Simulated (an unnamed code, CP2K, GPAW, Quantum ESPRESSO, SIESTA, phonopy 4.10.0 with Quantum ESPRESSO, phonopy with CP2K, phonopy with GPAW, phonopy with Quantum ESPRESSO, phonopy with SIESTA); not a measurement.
## PbC (F-43m): zone-centre modes from displaced atoms

Is this structure of PbC (F-43m) stable at the zone centre, and do the programs agree?

Main program and level: Quantum ESPRESSO 7.5; DFT LDA, scalar-relativistic, plane waves, JTH PAW pseudopotentials (first level).

The structure was built from a prototype and need not be the compound's stable phase.

### Step 1. The structure

Symmetry: F-43m, No. 216, cubic system. The conventional cell has a = 4.939 Å, b = 4.939 Å, c = 4.939 Å, α = 90.00°, β = 90.00°, γ = 90.00°. Nearest to Pb lie 4 C at 2.14 Å. Nearest to C lie 4 Pb at 2.14 Å. Farther neighbours are not listed.

Structure file:

```cif
data_structure
_symmetry_space_group_name_H-M 'F-43m'
_symmetry_Int_Tables_number 216
_cell_length_a 4.9387
_cell_length_b 4.9387
_cell_length_c 4.9387
_cell_angle_alpha 90.000
_cell_angle_beta 90.000
_cell_angle_gamma 90.000
_cell_volume 120.46
loop_
_atom_site_label
_atom_site_type_symbol
_atom_site_symmetry_multiplicity
_atom_site_Wyckoff_symbol
_atom_site_fract_x
_atom_site_fract_y
_atom_site_fract_z
_atom_site_occupancy
Pb1 Pb 4 a 0.00000 0.00000 0.00000 1
C1 C 4 d 0.25000 0.25000 0.75000 1
```

### Step 2. A first look

A cheap run with smearing and empty bands tells whether the crystal has a gap, which sets the smearing width and the k meshes later on.

This step: DFT LDA, scalar-relativistic, plane waves, PAW; PAW set soft_1 (unnamed code).

input.yaml

```yaml
crystal:
  lattice:
    - [0.0, 2.46933, 2.46933]
    - [2.46933, 0.0, 2.46933]
    - [2.46933, 2.46933, 0.0]
  atoms:
    - { symbol: Pb, position: [0.0, 0.0, 0.0] }
    - { symbol: C, position: [0.25, 0.25, 0.25] }
kpoints:
  mp_grid: { grid: [6, 6, 6] }
hamiltonian:
  xc: lda
  pseudopotentials: { kind: paw, paw: { folder: soft_1 }, xc_functional: pbe }
scf:
  occupations: { method: gaussian, width: 0.1 }
output:
  forces: true
  stress: true
  eigenvalues: true
```

Command:

```console
$ dft run input.yaml --threads 4 --pin off --max-ram 9216MiB --backend cpu --events-out ev --progress --plain --runs-dir out
```

Numbers of over 12 decimals in the logs are rounded to 6 here.

Log:

```text
Engine: dft, aarch64-unknown-linux-gnu
Pseudopotentials: kind: paw
Pseudopotential: Pb, paw, valence charge 14, recommended cutoff 420 eV (normal), soft_1/Pb.paw
Pseudopotential: C, paw, valence charge 4, recommended cutoff 420 eV (normal), soft_1/C.paw
Functional definition: SPW92
  exchange = slater_x
  correlation = pw_c
Crystal: 2 atoms, lattice volume = 30.114 Å³
Basis set: ecut = 420 eV, 609 PW (Γ)
Bands: 13, of which v1, the nominal top of the filled ones, is band 9 counted from 1 (8 counted from 0)
Symmetry: 24 space group operations
Space group: F-43m (ITA 216), of the structure as read, at distance tolerance 3.1e-5 Å
k-points: 16 of 216 (time reversal used)
Non-local potential: Pb, projectors of the file, l = 0: 2, l = 1: 2, l = 2: 2, l = 3: 1
Non-local potential: C, projectors of the file, l = 0: 2, l = 1: 2, l = 2: 1
[...]
E_ewald      = -1547.955603
  E_core_change = -0.014792  (= ΣΔE_core)
  E_smearing   = -0.000714  (= −TS)
  E_closure    = 0.000000  (closes the sum)
  Σ components = -11843.750288   (vs F -11843.750288, Δ=0.00e0)
--- Forces (eV/Å), atoms counted from 1 ---
  atom   1  Pb     0.00000000     0.00000000    -0.00000000
  atom   2  C     -0.00000000    -0.00000000    -0.00000000
  max |Σ_I F_I| component: 4.63e-16 eV/Å
--- Stress (GPa, compression-positive) ---
       26.842185       0.000000      -0.000000
       -0.000000      26.842185       0.000000
       -0.000000       0.000000      26.842185
  P = ⅓ Tr σ = 26.8422 GPa (268.422 kbar)
--- Band table (eV; the first three rows and the last of 16) ---
  k-point 0: bands = [... 5 lower, -1.9792, 13.7126, 13.9550, 13.9550, 13.9550, 20.0279, 20.0279, 20.0279]
  k-point 1: bands = [... 5 lower, -1.3920, 11.0644, 13.4812, 13.4812, 15.1020, 19.1217, 20.5395, 20.5395]
  k-point 2: bands = [... 5 lower, 0.2481, 7.3010, 12.6847, 12.6847, 15.3195, 19.6083, 20.9381, 20.9381]
  k-point 15: bands = [... 5 lower, 4.0557, 4.5701, 9.1003, 9.5619, 17.3214, 18.0251, 22.0588, 22.0963]
[key lines of the parts left out:]
SCF converged after 7 iterations
Free energy (F): -11843.750288 eV
Fermi energy:    13.985486 eV
```

Wall time 0.4 s (4 threads of Arm Neoverse V2, shared host); peak memory 0.26 GiB; 0.95 s of CPU time.

Worked out from the results:

```
pressure          : 26.84 GPa
volume per atom   : 15.06 Å³
gap on the k-mesh : 0 eV
```

No gap opens on this mesh, so smearing is kept; the start stands at 27 GPa.

### Step 3. Relaxing the cell, Quantum ESPRESSO LDA

A level has its own equilibrium cell, which is sought here; levels that aren't relaxed below take the first one's cell. Plane waves with JTH PAW potentials: the basis doesn't move with the atoms and converges with the cutoff.

This step: DFT LDA, scalar-relativistic, plane waves, JTH PAW pseudopotentials (Quantum ESPRESSO 7.5).

relax.py

```python
import os
import numpy as np
from ase.io import read, write
from ase.calculators.espresso import Espresso, EspressoProfile
from ase.constraints import FixSymmetry
from ase.optimize import BFGS
from ase.filters import FrechetCellFilter

def calculator(label):
    return Espresso(profile=EspressoProfile(command='mpirun -n 4 pw.x -nk 4', pseudo_dir=os.path.abspath('pseudo')), directory=label,
                    pseudopotentials={'Pb': 'Pb.upf', 'C': 'C.upf'}, kpts=(14, 14, 14),
                    input_data=dict(ecutwfc=68.0, ecutrho=340.0, occupations='smearing', smearing='fd', degauss=0.00735, conv_thr=1e-10,
                                    mixing_beta=0.7, electron_maxstep=200, tprnfor=True, tstress=True, disk_io='none'))

atoms = read('POSCAR')
atoms.set_constraint(FixSymmetry(atoms, symprec=1e-3))
atoms.calc = calculator('relax')
opt = BFGS(FrechetCellFilter(atoms), trajectory='relax.traj')
if not opt.run(fmax=0.002, steps=80):
    raise RuntimeError('relaxation not converged')
print('cell', atoms.cell.cellpar().round(4), 'volume per atom', round(atoms.get_volume() / len(atoms), 4))
```

POSCAR

```
Pb C 
 1.0000000000000000
     0.0000000000000000    2.4693299999999998    2.4693299999999998
     2.4693299999999998    0.0000000000000000    2.4693299999999998
     2.4693299999999998    2.4693299999999998    0.0000000000000000
 Pb  C  
   1   1
Direct
  0.0000000000000000  0.0000000000000000 -0.0000000000000000
  0.2500000000000000  0.2500000000000000  0.2500000000000000
```

Command:

```console
$ python relax.py
```

Log:

```text
[clock times left out]
Step          Energy          fmax
BFGS:    0   -11779.992015        2.532278
BFGS:    1   -11780.215699        1.601848
BFGS:    2   -11780.387189        0.281316
BFGS:    3   -11780.393750        0.040851
BFGS:    4   -11780.393931        0.000738
cell [ 3.697  3.697  3.697 60.    60.    60.   ] volume per atom 17.8643
```

Relaxation path:

| step | energy less that of the first step (eV) | volume (Å³) |
| --- | --- | --- |
| 1 | 0.0000 | 30.11 |
| 2 | -0.2237 | 31.79 |
| 3 | -0.3952 | 34.91 |
| 4 | -0.4017 | 35.61 |
| 5 | -0.4019 | 35.73 |

| conventional cell, symmetrised | before | after | change |
| --- | --- | --- | --- |
| a (Å) | 4.939 | 5.228 | +5.9 % |
| b (Å) | 4.939 | 5.228 | +5.9 % |
| c (Å) | 4.939 | 5.228 | +5.9 % |
| volume (Å³/atom) | 15.06 | 17.86 | +18.6 % |

The relaxed structure:

```
Pb C
1.0
     0.00000    2.61414    2.61414
     2.61414    0.00000    2.61414
     2.61414    2.61414    0.00000
Pb C
1 1
Direct
  0.00000 0.00000 0.00000
  0.25000 0.25000 0.25000
```

Worked out from the results:

```yaml
volume_per_atom: 17.86 Å³
```

The cutoff is raised for this step, since the stress converges more slowly than the forces and a low one would shrink the cell.

### Step 4. Displaced cells, Quantum ESPRESSO LDA (own cell)

At the zone centre all cells move alike, so single atoms of the unit cell are moved, by 0.02 Å along the few directions that symmetry leaves unlike.

forces.py

```python
import os
import numpy as np
from ase.io import read, write
from ase.calculators.espresso import Espresso, EspressoProfile
from glob import glob

def calculator(label):
    return Espresso(profile=EspressoProfile(command='mpirun -n 4 pw.x -nk 4', pseudo_dir=os.path.abspath('pseudo')), directory=label,
                    pseudopotentials={'Pb': 'Pb.upf', 'C': 'C.upf'}, kpts=(14, 14, 14),
                    input_data=dict(ecutwfc=50.0, ecutrho=250.0, occupations='smearing', smearing='fd', degauss=0.00735, conv_thr=1e-10,
                                    mixing_beta=0.7, electron_maxstep=200, tprnfor=True, tstress=False, disk_io='none'))

forces = []
for name in sorted(glob('POSCAR-*')):
    atoms = read(name, format='vasp')
    atoms.calc = calculator(name.replace('POSCAR', 'disp'))
    forces.append(atoms.get_forces())
    print(name, 'energy', round(atoms.get_potential_energy(), 6), 'eV  largest force', round(float(abs(forces[-1]).max()), 5), 'eV/A', flush=True)
np.save('forces.npy', np.array(forces))
```

POSCAR

```
Pb C 
 1.0000000000000000
     0.0000000000000000    2.6141411000000008    2.6141410999999999
     2.6141410999999999    0.0000000000000000    2.6141411000000003
     2.6141410999999999    2.6141411000000008    0.0000000000000000
 Pb  C  
   1   1
Direct
  0.0000000000000000  0.0000000000000000  0.0000000000000000
  0.2500000000000000  0.2500000000000000  0.2499999999999999
```

displace.py

```python
import phonopy
from phonopy.interface.calculator import read_crystal_structure, write_supercells_with_displacements

cell, info = read_crystal_structure('POSCAR', interface_mode='vasp')
ph = phonopy.Phonopy(cell, supercell_matrix=[1, 1, 1], primitive_matrix='P')
ph.generate_displacements(distance=0.02)
write_supercells_with_displacements('vasp', ph.supercell, ph.supercells_with_displacements)
ph.save('phonopy_disp.yaml')
print(len(ph.supercells_with_displacements), 'displaced supercells of', len(ph.supercell), 'atoms')
```

Command:

```console
$ python displace.py
$ python forces.py
```

Log:

```text
POSCAR-001 energy -11780.367927 eV  largest force 0.1356 eV/A
POSCAR-002 energy -11780.367926 eV  largest force 0.13562 eV/A
```

The largest force component is 0.14 eV/Å. The forces are taken at 50 Ry, well under the cutoff of the relaxation, so they carry a larger basis error.

### Step 5. From forces to phonons, Quantum ESPRESSO LDA (own cell)

Forces over shifts give the constants, symmetry fills in the rest, and the drift of the forces is removed so that the acoustic modes vanish at Γ.

phonons.py

```python
import numpy as np
import phonopy

ph = phonopy.load('phonopy_disp.yaml', produce_fc=False, is_nac=False)
f = np.load('forces.npy')
ph.forces = f - f.mean(axis=1, keepdims=True)
ph.produce_force_constants()
ph.symmetrize_force_constants()
ph.run_qpoints([[0, 0, 0]])
print('THz', np.round(ph.qpoints.frequencies[0], 3))
ph.set_irreps([0, 0, 0], degeneracy_tolerance=0.05)
ph.show_irreps()
```

Command:

```console
$ python phonons.py
```

Log:

```text
THz [-0.    -0.     0.    14.368 14.368 14.368]

-------------------------------
  Irreducible representations
-------------------------------
q-point: [0. 0. 0.]
Point group: -43m
Point group at q-point: -43m

Original rotation matrices:

     1         2         3         4         5         6
 --------  --------  --------  --------  --------  --------
  1  0  0   0  1  0   0  0  1  -1 -1 -1  -1 -1 -1   1  0  0
  0  1  0   0  0  1  -1 -1 -1   1  0  0   0  0  1  -1 -1 -1
  0  0  1  -1 -1 -1   1  0  0   0  1  0   0  1  0   0  0  1

     7         8         9        10        11        12
 --------  --------  --------  --------  --------  --------
  0  1  0   0  0  1  -1 -1 -1   1  0  0   0  1  0   0  0  1
  1  0  0   0  1  0   1  0  0   0  1  0   0  0  1  -1 -1 -1
 -1 -1 -1   1  0  0   0  0  1  -1 -1 -1   1  0  0   0  1  0

    13        14        15        16        17        18
 --------  --------  --------  --------  --------  --------
  1  0  0   0  1  0   0  0  1  -1 -1 -1   0  1  0   0  0  1
 -1 -1 -1   1  0  0   0  1  0   0  0  1  -1 -1 -1   1  0  0
  0  1  0   0  0  1  -1 -1 -1   1  0  0   0  0  1  -1 -1 -1

    19        20        21        22        23        24
 --------  --------  --------  --------  --------  --------
 -1 -1 -1   1  0  0   0  0  1  -1 -1 -1   1  0  0   0  1  0
  0  1  0   0  0  1   1  0  0   0  1  0   0  0  1  -1 -1 -1
  1  0  0   0  1  0   0  1  0   0  0  1  -1 -1 -1   1  0  0

Transformation matrix:

 0.000  0.500  0.500
-0.500 -0.500  0.000
 0.500  0.000  0.500

Rotation matrices after transformation matrix:

     E        S4        C2        S4        C2        sgd
 --------  --------  --------  --------  --------  --------
  1  0  0   0  1  0  -1  0  0   0 -1  0   1  0  0   0  1  0
  0  1  0  -1  0  0   0 -1  0   1  0  0   0 -1  0   1  0  0
  0  0  1   0  0 -1   0  0  1   0  0 -1   0  0 -1   0  0  1

    C2        sgd       C3        sgd       C3        S4
 --------  --------  --------  --------  --------  --------
 -1  0  0   0 -1  0   0  0  1   0  0 -1   0  0  1   0  0 -1
  0  1  0  -1  0  0   1  0  0   0  1  0  -1  0  0   0 -1  0
  0  0 -1   0  0  1   0  1  0  -1  0  0   0 -1  0   1  0  0

    C3        sgd       C3        S4        C3        S4
 --------  --------  --------  --------  --------  --------
  0  0 -1   0  0  1   0  0 -1   0  0  1   0  1  0  -1  0  0
  1  0  0   0  1  0  -1  0  0   0 -1  0   0  0  1   0  0 -1
  0 -1  0   1  0  0   0  1  0  -1  0  0   1  0  0   0  1  0

    C3        sgd       C3        sgd       C3        S4
 --------  --------  --------  --------  --------  --------
  0 -1  0   1  0  0   0 -1  0   1  0  0   0  1  0  -1  0  0
  0  0  1   0  0 -1   0  0 -1   0  0  1   0  0 -1   0  0  1
 -1  0  0   0 -1  0   1  0  0   0  1  0  -1  0  0   0 -1  0

Character table:

  1 (  -0.000): T2
    ( 3,   0.0) ( 1, 180.0) ( 1, 180.0) ( 1, 180.0) ( 1, 180.0) ( 1,   0.0)
    ( 1, 180.0) ( 1,   0.0) ( 0,   0.0) ( 1,   0.0) ( 0,   0.0) ( 1, 180.0)
    ( 0,   0.0) ( 1,   0.0) ( 0,   0.0) ( 1, 180.0) ( 0,   0.0) ( 1, 180.0)
    ( 0,   0.0) ( 1,   0.0) ( 0,   0.0) ( 1,   0.0) ( 0,   0.0) ( 1, 180.0)

  4 (  14.368): T2
    ( 3,   0.0) ( 1, 180.0) ( 1, 180.0) ( 1, 180.0) ( 1, 180.0) ( 1,   0.0)
    ( 1, 180.0) ( 1,   0.0) ( 0,   0.0) ( 1,   0.0) ( 0,   0.0) ( 1, 180.0)
    ( 0,   0.0) ( 1,   0.0) ( 0,   0.0) ( 1, 180.0) ( 0,   0.0) ( 1, 180.0)
    ( 0,   0.0) ( 1,   0.0) ( 0,   0.0) ( 1,   0.0) ( 0,   0.0) ( 1, 180.0)
```

Numbers from this step:

```
highest optical zone-centre mode (no LO-TO term) : 479.2 cm⁻¹
lowest optical zone-centre mode                  : 479.2 cm⁻¹
```

No LO-TO term; unit eigenvectors of the mass-weighted matrix. Modes at Γ, with each element's share of the kinetic energy:

| mode | frequency (cm⁻¹) | symmetry | Pb % | C % |
| --- | --- | --- | --- | --- |
| 1 | 0.0 | T2 | 95 | 5 |
| 2 | 0.0 | T2 | 95 | 5 |
| 3 | 0.0 | T2 | 95 | 5 |
| 4 | 479.2 | T2 | 5 | 95 |
| 5 | 479.2 | T2 | 5 | 95 |
| 6 | 479.2 | T2 | 5 | 95 |

Displacements in mode 6 (479.2 cm⁻¹), the largest set to 1:
```
Pb1  0.00 -0.06  0.00
C2   0.00  1.00  0.00
```

The lowest optical mode at Γ lies at 479 cm⁻¹.

### Step 6. The level's own cell, SIESTA LDA SZP

A level has its own equilibrium cell, which is sought here; levels that aren't relaxed below take the first one's cell. Strictly confined atomic orbitals (SZP) keep the basis small; forces then carry an error of the basis and a ripple from the real-space grid.

This step: DFT LDA, numerical atomic orbitals (SZP), PseudoDojo norm-conserving pseudopotentials converted to PSML (SIESTA 5.4.2).

relax.py

```python
import os
import numpy as np
from ase.io import read, write
from ase.units import Rydberg
from ase.calculators.siesta import Siesta
from ase.calculators.siesta.parameters import Species
from ase.constraints import FixSymmetry
from ase.optimize import BFGS
from ase.filters import FrechetCellFilter

def calculator(label):
    return Siesta(label='siesta', directory=label, command='mpirun -n 4 siesta < PREFIX.fdf > PREFIX.out', xc='PW92', basis_set='SZP',
                  energy_shift=0.002 * Rydberg, mesh_cutoff=800 * Rydberg, spin='non-polarized', pseudo_path=os.path.abspath('pseudo'), symlink_pseudos=True,
                  species=[Species(symbol=e, basis_set='SZP', pseudopotential=e + '.psml') for e in ['Pb', 'C']],
                  fdf_arguments={'kgrid.MonkhorstPack': ['14 0 0 0.0', '0 14 0 0.0', '0 0 14 0.0'], 'SCF.DM.Tolerance': 1e-6, 'MaxSCFIterations': 200, 'SCF.MustConverge': True,
                                 'ElectronicTemperature': '0.1 eV', 'SCF.Mixer.Weight': 0.2, 'SCF.Mixer.History': 8, 'Diag.ParallelOverK': True,
                                 'Grid.CellSampling': ['0.5 0.5 0.0', '0.5 0.0 0.5', '0.0 0.5 0.5']})

atoms = read('POSCAR')
atoms.set_constraint(FixSymmetry(atoms, symprec=1e-3))
atoms.calc = calculator('relax')
opt = BFGS(FrechetCellFilter(atoms), trajectory='relax.traj')
if not opt.run(fmax=0.002, steps=80):
    raise RuntimeError('relaxation not converged')
print('cell', atoms.cell.cellpar().round(4), 'volume per atom', round(atoms.get_volume() / len(atoms), 4))
```

POSCAR is that of step 4.

Command:

```console
$ python relax.py
```

Log:

```text
[clock times left out]
Step          Energy          fmax
BFGS:    0    -2072.407558        0.308973
BFGS:    1    -2072.411133        0.232795
BFGS:    2    -2072.415900        0.007026
BFGS:    3    -2072.415903        0.000062
cell [ 3.731  3.731  3.731 60.    60.    60.   ] volume per atom 18.3621
```

Step by step:

| step | energy less that of the first step (eV) | largest force (eV/Å) | volume (Å³) |
| --- | --- | --- | --- |
| 1 | 0.0000 | 0.0003 | 35.73 |
| 2 | -0.0036 | 0.0000 | 35.97 |
| 3 | -0.0083 | 0.0004 | 36.70 |
| 4 | -0.0083 | 0.0004 | 36.72 |

| conventional cell, symmetrised | before | after | change |
| --- | --- | --- | --- |
| a (Å) | 5.228 | 5.276 | +0.9 % |
| b (Å) | 5.228 | 5.276 | +0.9 % |
| c (Å) | 5.228 | 5.276 | +0.9 % |
| volume (Å³/atom) | 17.86 | 18.36 | +2.8 % |

Final coordinates:

```
CELL_PARAMETERS angstrom
0.00000 2.63820 2.63820
2.63820 0.00000 2.63820
2.63820 2.63820 0.00000
ATOMIC_POSITIONS crystal
Pb 0.00000 0.00000 0.00000
C 0.25000 0.25000 0.25000
```

Worked out from the results:

| Item | Value |
| --- | --- |
| volume per atom | 18.36 Å³ |

Its volume is 2.8 % above that of the first level.

### Step 7. Displaced cells, SIESTA LDA SZP (own cell)

forces.py

```python
import os
import numpy as np
from ase.io import read, write
from ase.units import Rydberg
from ase.calculators.siesta import Siesta
from ase.calculators.siesta.parameters import Species
from glob import glob

def calculator(label):
    return Siesta(label='siesta', directory=label, command='mpirun -n 4 siesta < PREFIX.fdf > PREFIX.out', xc='PW92', basis_set='SZP',
                  energy_shift=0.002 * Rydberg, mesh_cutoff=800 * Rydberg, spin='non-polarized', pseudo_path=os.path.abspath('pseudo'), symlink_pseudos=True,
                  species=[Species(symbol=e, basis_set='SZP', pseudopotential=e + '.psml') for e in ['Pb', 'C']],
                  fdf_arguments={'kgrid.MonkhorstPack': ['14 0 0 0.0', '0 14 0 0.0', '0 0 14 0.0'], 'SCF.DM.Tolerance': 1e-6, 'MaxSCFIterations': 200, 'SCF.MustConverge': True,
                                 'ElectronicTemperature': '0.1 eV', 'SCF.Mixer.Weight': 0.2, 'SCF.Mixer.History': 8, 'Diag.ParallelOverK': True,
                                 'Grid.CellSampling': ['0.5 0.5 0.0', '0.5 0.0 0.5', '0.0 0.5 0.5']})

forces = []
for name in sorted(glob('POSCAR-*')):
    atoms = read(name, format='vasp')
    atoms.calc = calculator(name.replace('POSCAR', 'disp'))
    forces.append(atoms.get_forces())
    print(name, 'energy', round(atoms.get_potential_energy(), 6), 'eV  largest force', round(float(abs(forces[-1]).max()), 5), 'eV/A', flush=True)
np.save('forces.npy', np.array(forces))
```

POSCAR

```
Pb C 
 1.0000000000000000
     0.0000000000000000    2.6381996999999999    2.6381996999999999
     2.6381996999999999    0.0000000000000000    2.6381996999999999
     2.6381996999999999    2.6381996999999999    0.0000000000000000
 Pb  C  
   1   1
Direct
  0.0000000000000000  0.0000000000000000 -0.0000000000000000
  0.2500000000000000  0.2500000000000000  0.2500000000000000
```

displace.py is that of step 4.

Command:

```console
$ python displace.py
$ python forces.py
```

Log:

```text
POSCAR-001 energy -2072.412949 eV  largest force 0.15156 eV/A
POSCAR-002 energy -2072.412953 eV  largest force 0.1516 eV/A
```

Worked out from the results:

- net force left over, by displaced cell: 1.50e-4, 2.00e-4 eV/Å

The largest force component is 0.15 eV/Å.

(Continued in part 2 of 3.)

[Host names and launcher messages were left out of these logs when they were recorded.]

[Logs are printed without paths, hosts, clocks, repeated set-up lines and the standing remarks that a program may print on its own settings, such as how far it seeks lower states.]

[Hosts, paths, dates, database ids (printed as entryN), source tags and the programs' standing remarks are cut or masked in the printed files.]
